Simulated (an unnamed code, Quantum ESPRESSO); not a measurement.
# puckered SnSe, 1 layer: response to a perpendicular field, part 2 of 6

How does puckered SnSe, 1 layer respond to a gate-like field without added charge?

Quantum ESPRESSO 7.5; plane-wave DFT, LDA, GBRV ultrasoft pseudopotentials; geometry and cross-check by the unnamed code with PAW datasets.

So far: Starting point; Geometry from the unnamed code.

## (3) Self-consistent run: no field

The zero-field run is the reference. tefield and dipfield are on already, so that all runs share k-points and boundary.

Level of this step: plane-wave DFT, LDA, GBRV ultrasoft pseudopotentials (Quantum ESPRESSO 7.5).

f0.in

```
&control
  prefix = 'f0'
  outdir = './out'
  pseudo_dir = './pseudo'
  calculation = 'scf'
  tprnfor = .true.
  tefield = .true.
  dipfield = .true.
/
&system
  ibrav = 0
  nat = 4
  ntyp = 2
  ecutwfc = 40
  ecutrho = 200
  occupations = 'smearing'
  smearing = 'fd'
  degauss = 0.004
  edir = 3
  emaxpos = 0.97
  eopreg = 0.04
  eamp = 0.0
/
&electrons
  conv_thr = 1e-09
  mixing_beta = 0.4
  electron_maxstep = 120
  mixing_mode = 'plain'
/
ATOMIC_SPECIES
  Sn  118.7100  sn_lda_v1.4.uspp.F.UPF
  Se  78.9710  se_lda_v1.uspp.F.UPF
CELL_PARAMETERS angstrom
  4.43230773116927 0.00000000000000 -0.00000000000000
  0.00000000000000 4.27572219933710 0.00000000000000
  -0.00000000000000 0.00000000000000 19.79360000000000
ATOMIC_POSITIONS crystal
  Sn  0.029515651369 0.000000000000 0.430193764393
  Se  0.470483529338 0.500000000000 0.432872248979
  Se  0.970484909367 0.000000000000 0.567127612317
  Sn  0.529515909926 0.500000000000 0.569806374312
K_POINTS automatic
  8 8 1 0 0 0
```

The run is started by

```sh
$ OMP_NUM_THREADS=1 mpirun -n 4 pw.x -nk 4 -in f0.in > f0.out
```

What it wrote:

```text
Program PWSCF v.7.5 starts
[citation notice left out]

     Parallel version (MPI & OpenMP), running on       4 processor cores
     Number of MPI processes:                 4
     Threads/MPI process:                     1

     MPI processes distributed on     1 nodes
[...]
Current dimensions of program PWSCF are:
     Max number of different atomic species (ntypx) = 10
     Max number of k-points (npk) =  40000
     Max angular momentum in pseudopotentials (lmaxx) =  4
     Presently no symmetry can be used with electric field

     K-points division:     npool     =       4
     Subspace diagonalization in iterative solution of the eigenvalue problem:
     a serial algorithm will be used

     G-vector sticks info
     --------------------
     sticks:   dense  smooth     PW     G-vecs:    dense   smooth      PW
     Sum        1077     869    251               120845    86595   13807

     Using Slab Decomposition

     bravais-lattice index     =            0
     lattice parameter (alat)  =       8.3758  a.u.
     unit-cell volume          =    2531.4000 (a.u.)^3
     number of atoms/cell      =            4
     number of atomic types    =            2
     number of electrons       =        40.00
     number of Kohn-Sham states=           24
     kinetic-energy cutoff     =      40.0000  Ry
     charge density cutoff     =     200.0000  Ry
     scf convergence threshold =      1.0E-09
     mixing beta               =       0.4000
     number of iterations used =            8  plain     mixing
     Exchange-correlation= SLA  PZ   NOGX NOGC
                           (   1   1   0   0   0   0   0)

     celldm(1)=   8.375848  celldm(2)=   0.000000  celldm(3)=   0.000000
     celldm(4)=   0.000000  celldm(5)=   0.000000  celldm(6)=   0.000000

     crystal axes: (cart. coord. in units of alat)
               a(1) = (   1.000000   0.000000  -0.000000 )
               a(2) = (   0.000000   0.964672   0.000000 )
               a(3) = (  -0.000000   0.000000   4.465755 )

     reciprocal axes: (cart. coord. in units 2 pi/alat)
               b(1) = (  1.000000 -0.000000  0.000000 )
               b(2) = ( -0.000000  1.036622 -0.000000 )
               b(3) = (  0.000000 -0.000000  0.223926 )

     PseudoPot. # 1 for Sn read from file:
     ./pseudo/sn_lda_v1.4.uspp.F.UPF
     Pseudo is Ultrasoft + core correction, Zval = 14.0
     Generated by new atomic code, or converted to UPF format
     Using radial grid of  891 points,  6 beta functions with:
                l(1) =   0
                l(2) =   0
                l(3) =   1
                l(4) =   1
                l(5) =   2
                l(6) =   2
     Q(r) pseudized with  8 coefficients,  rinner =    1.350   1.350   1.350
                                                       1.350   1.350

     PseudoPot. # 2 for Se read from file:
     ./pseudo/se_lda_v1.uspp.F.UPF
     Pseudo is Ultrasoft + core correction, Zval =  6.0
     Generated by new atomic code, or converted to UPF format
     Using radial grid of  877 points,  6 beta functions with:
                l(1) =   0
                l(2) =   0
                l(3) =   1
                l(4) =   1
                l(5) =   2
                l(6) =   2
     Q(r) pseudized with  8 coefficients,  rinner =    1.300   1.300   1.300
                                                       1.300   1.300

     atomic species   valence    mass     pseudopotential
     Sn               14.00   118.71000     Sn( 1.00)
     Se                6.00    78.97100     Se( 1.00)

     No symmetry found

   Cartesian axes

     site n.     atom                  positions (alat units)
         1        Sn     tau(   1) = (   0.0295157   0.0000000   1.9211399  )
         2        Se     tau(   2) = (   0.4704835   0.4823359   1.9331014  )
         3        Se     tau(   3) = (   0.9704849   0.0000000   2.5326529  )
         4        Sn     tau(   4) = (   0.5295159   0.4823359   2.5446156  )

     number of k points=    34  Fermi-Dirac smearing, width (Ry)=  0.0040
                       cart. coord. in units 2pi/alat
        k(    1) = (   0.0000000   0.0000000   0.0000000), wk =   0.0312500
        k(    2) = (   0.0000000   0.1295778   0.0000000), wk =   0.0625000
        k(    3) = (   0.0000000   0.2591555   0.0000000), wk =   0.0625000
        k(    4) = (   0.0000000   0.3887333   0.0000000), wk =   0.0625000
        k(    5) = (   0.0000000  -0.5183110   0.0000000), wk =   0.0312500
        k(    6) = (   0.1250000   0.0000000   0.0000000), wk =   0.0625000
        k(    7) = (   0.1250000   0.1295778   0.0000000), wk =   0.0625000
        k(    8) = (   0.1250000   0.2591555   0.0000000), wk =   0.0625000
        k(    9) = (   0.1250000   0.3887333   0.0000000), wk =   0.0625000
        k(   10) = (   0.1250000  -0.5183110   0.0000000), wk =   0.0625000
[...]
k(   34) = (  -0.5000000  -0.5183110   0.0000000), wk =   0.0312500

     Dense  grid:   120845 G-vectors     FFT dimensions: (  40,  40, 180)

     Smooth grid:    86595 G-vectors     FFT dimensions: (  36,  36, 160)

     Initial potential from superposition of free atoms

     starting charge      37.9998, renormalised to      40.0000

     negative rho (up, down):  4.483E-04 0.000E+00

     Adding external electric field

     Computed dipole along edir(3) :
        Dipole                0.0000 Ry au,          0.0000 Debye
        Dipole field          0.0000 Ry au,

        Potential amp.       -0.0000 Ry
        Total length         35.9083 bohr

     Starting wfcs are   26 randomized atomic wfcs

     Self-consistent Calculation

     iteration #  1     ecut=    40.00 Ry     beta= 0.40
     Davidson diagonalization with overlap
     ethr =  1.00E-02,  avg # of iterations =  3.1

     negative rho (up, down):  2.983E-04 0.000E+00

     Adding external electric field

     Computed dipole along edir(3) :
        Dipole               -0.0003 Ry au,         -0.0008 Debye
        Dipole field         -0.0000 Ry au,

        Potential amp.        0.0001 Ry
        Total length         35.9083 bohr

     total energy              =    -404.09243626 Ry
     estimated scf accuracy    <       1.22024517 Ry

     iteration #  2     ecut=    40.00 Ry     beta= 0.40
[...]
negative rho (up, down):  4.172E-04 0.000E+00

[...]
Dipole                0.0155 Ry au,          0.0394 Debye
[...]
total energy              =    -404.24094523 Ry
     estimated scf accuracy    <       0.00208336 Ry

     iteration #  5     ecut=    40.00 Ry     beta= 0.40
[...]
negative rho (up, down):  4.480E-04 0.000E+00

[...]
Dipole               -0.0320 Ry au,         -0.0814 Debye
[...]
total energy              =    -404.24102804 Ry
     estimated scf accuracy    <       0.00070617 Ry

     iteration #  6     ecut=    40.00 Ry     beta= 0.40
[...]
negative rho (up, down):  4.683E-04 0.000E+00

[...]
Dipole                0.0006 Ry au,          0.0016 Debye
[...]
total energy              =    -404.24105701 Ry
     estimated scf accuracy    <       0.00176947 Ry

     iteration #  7     ecut=    40.00 Ry     beta= 0.40
[...]
negative rho (up, down):  4.762E-04 0.000E+00

[...]
Dipole                0.0016 Ry au,          0.0040 Debye
[...]
total energy              =    -404.24118543 Ry
     estimated scf accuracy    <       0.00004654 Ry

     iteration #  8     ecut=    40.00 Ry     beta= 0.40
[...]
negative rho (up, down):  4.817E-04 0.000E+00

[...]
Dipole               -0.0001 Ry au,         -0.0002 Debye
[...]
total energy              =    -404.24121097 Ry
     estimated scf accuracy    <       0.00002114 Ry

     iteration #  9     ecut=    40.00 Ry     beta= 0.40
[...]
negative rho (up, down):  4.843E-04 0.000E+00

[...]
Dipole               -0.0002 Ry au,         -0.0004 Debye
[...]
total energy              =    -404.24121467 Ry
     estimated scf accuracy    <       0.00000114 Ry

     iteration # 10     ecut=    40.00 Ry     beta= 0.40
[...]
negative rho (up, down):  4.858E-04 0.000E+00

[...]
Dipole                0.0000 Ry au,          0.0001 Debye
[...]
total energy              =    -404.24121614 Ry
     estimated scf accuracy    <       0.00000004 Ry

     iteration # 11     ecut=    40.00 Ry     beta= 0.40
[...]
negative rho (up, down):  4.866E-04 0.000E+00

[...]
Dipole                0.0001 Ry au,          0.0002 Debye
[...]
total energy              =    -404.24121616 Ry
     estimated scf accuracy    <       0.00000009 Ry

     iteration # 12     ecut=    40.00 Ry     beta= 0.40
[...]
negative rho (up, down):  4.871E-04 0.000E+00

[...]
Dipole               -0.0000 Ry au,         -0.0000 Debye
[...]
total energy              =    -404.24121616 Ry
     estimated scf accuracy    <       0.00000001 Ry

     iteration # 13     ecut=    40.00 Ry     beta= 0.40
[...]
negative rho (up, down):  4.874E-04 0.000E+00

[...]
Dipole               -0.0000 Ry au,         -0.0000 Debye
[...]
total energy              =    -404.24121617 Ry
     estimated scf accuracy    <          1.7E-09 Ry

     iteration # 14     ecut=    40.00 Ry     beta= 0.40
[...]
negative rho (up, down):  4.878E-04 0.000E+00

[...]
Dipole                0.0001 Ry au,          0.0002 Debye
[...]
End of self-consistent calculation

          k = 0.0000 0.0000 0.0000 ( 10811 PWs)   bands (ev):

   -22.3129 -22.3031 -22.2997 -22.2996 -22.2965 -22.2794 -22.2707 -22.2679
   -22.2587 -22.2548 -14.5190 -13.4982  -7.5892  -6.5482  -4.6485  -4.2515
    -4.1428  -2.9915  -2.9576  -1.7481   0.2962   2.0075   2.5211   2.8193

          k = 0.0000 0.1296 0.0000 ( 10833 PWs)   bands (ev):

   -22.3109 -22.3042 -22.2991 -22.2982 -22.2970 -22.2799 -22.2708 -22.2669
   -22.2598 -22.2549 -14.4499 -13.4852  -7.7815  -6.7998  -4.6126  -4.1777
    -3.9744  -2.9755  -2.6444  -1.8025   0.3462   2.0101   2.2384   2.2723

          k = 0.0000 0.2592 0.0000 ( 10854 PWs)   bands (ev):

   -22.3080 -22.3069 -22.2985 -22.2958 -22.2948 -22.2814 -22.2707 -22.2645
   -22.2624 -22.2553 -14.2565 -13.4734  -8.1764  -7.3887  -4.4096  -3.9059
    -3.6028  -2.8225  -2.0565  -1.9916   0.5483   0.8064   1.4210   2.0035

          k = 0.0000 0.3887 0.0000 ( 10834 PWs)   bands (ev):

   -22.3094 -22.3089 -22.2946 -22.2925 -22.2921 -22.2841 -22.2698 -22.2654
   -22.2613 -22.2563 -13.9840 -13.5317  -8.4516  -8.0012  -4.0268  -3.5124
    -3.2591  -2.7412  -2.1272  -1.4609  -0.1941   0.7707   0.8607   1.1243

          k = 0.0000-0.5183 0.0000 ( 10864 PWs)   bands (ev):

   -22.3101 -22.3101 -22.2920 -22.2920 -22.2880 -22.2880 -22.2680 -22.2680
   -22.2583 -22.2583 -13.7123 -13.7123  -8.3994  -8.3994  -3.5822  -3.5822
    -2.9563  -2.9563  -1.7024  -1.7024   0.0067   0.0067   0.7873   0.7873

          k = 0.1250 0.0000 0.0000 ( 10833 PWs)   bands (ev):

   -22.3120 -22.3036 -22.2996 -22.2977 -22.2976 -22.2793 -22.2701 -22.2676
   -22.2591 -22.2556 -14.4579 -13.4971  -7.7928  -6.8183  -4.6025  -4.0397
    -4.0240  -2.8920  -2.6630  -1.8267   0.3482   1.9211   2.1206   2.4278

[...]
the Fermi energy is    -0.7283 ev

!    total energy              =    -404.24121617 Ry
     estimated scf accuracy    <          2.3E-10 Ry
     smearing contrib. (-TS)   =      -0.00000043 Ry
     internal energy E=F+TS    =    -404.24121574 Ry

     The total energy is F=E-TS. E is the sum of the following terms:
     one-electron contribution =   -1165.71057339 Ry
     hartree contribution      =     594.50649795 Ry
     xc contribution           =    -143.16959003 Ry
     ewald contribution        =     310.13244973 Ry
     electric field correction =       0.00000000 Ry

     convergence has been achieved in  14 iterations

     negative rho (up, down):  4.878E-04 0.000E+00

     Forces acting on atoms (cartesian axes, Ry/au):

     atom    1 type  1   force =     0.00314589    0.00000002    0.01331802
     atom    2 type  2   force =    -0.00314632   -0.00000004    0.01043556
     atom    3 type  2   force =    -0.00314697   -0.00000007   -0.01046655
     atom    4 type  1   force =     0.00314741    0.00000009   -0.01328703

     Total force =     0.024738     Total SCF correction =     0.000070

[...]
=------------------------------------------------------------------------------=
   JOB DONE.
=------------------------------------------------------------------------------=
```

Read from the output:

```
free energy                          : -5499.9819 eV
Fermi energy                         : -0.7283 eV
dipole along the normal              : 4.16e-5 e·Å
valence top, on the run's zero       : -1.244 eV
conduction bottom, on the run's zero : -0.1941 eV
gap by band count                    : 1.050 eV
```

The run needed 14 iterations to bring the estimated error under 1e-09 Ry; the largest force on any atom, held or free, is 0.35 eV/Å.

## (4) Potential by pp.x

plot_num = 11 writes the bare and Hartree potential. It leaves out exchange and correlation, which fade slowly, so it flattens close to the surface.

f0.pot.in

```
&inputpp
  prefix = 'f0'
  outdir = './out'
  filplot = 'f0.pot.dat'
  plot_num = 11
/
```

The run is started by

```sh
$ OMP_NUM_THREADS=1 mpirun -n 4 pp.x -in f0.pot.in > f0.pot.out
```

Numbers from this step:

```
slope of the potential above                                          : 3.62e-5 eV/Å
upper vacuum line continued to the top atoms, over the valence top    : 4.726 eV
slope of the potential below                                          : -2.89e-5 eV/Å
lower vacuum line continued to the bottom atoms, over the valence top : 4.726 eV
vacuum level at the upper face over the valence top of the mesh       : 4.726 eV
vacuum level at the lower face over the valence top of the mesh       : 4.726 eV
```

The vacuum is flat to 0.1 meV/Å, so its level is well defined. Inside the slab the curve depends on the local part of the pseudopotentials; only the vacuum level has a meaning of its own.

[end of part 2 of 6]

[Logs are printed without paths, hosts, clocks, repeated set-up lines and the standing remarks that a program may print on its own settings, such as how far it seeks lower states.]

[Hosts, paths, dates, database ids (printed as entryN), source tags and the programs' standing remarks are cut or masked in the printed files.]

[Maps of the electrostatic potential energy from the unnamed code leave out the sawtooth potential of an applied field or a dipole correction, so their vacuum need not be flat; planar profiles and work functions include it.]
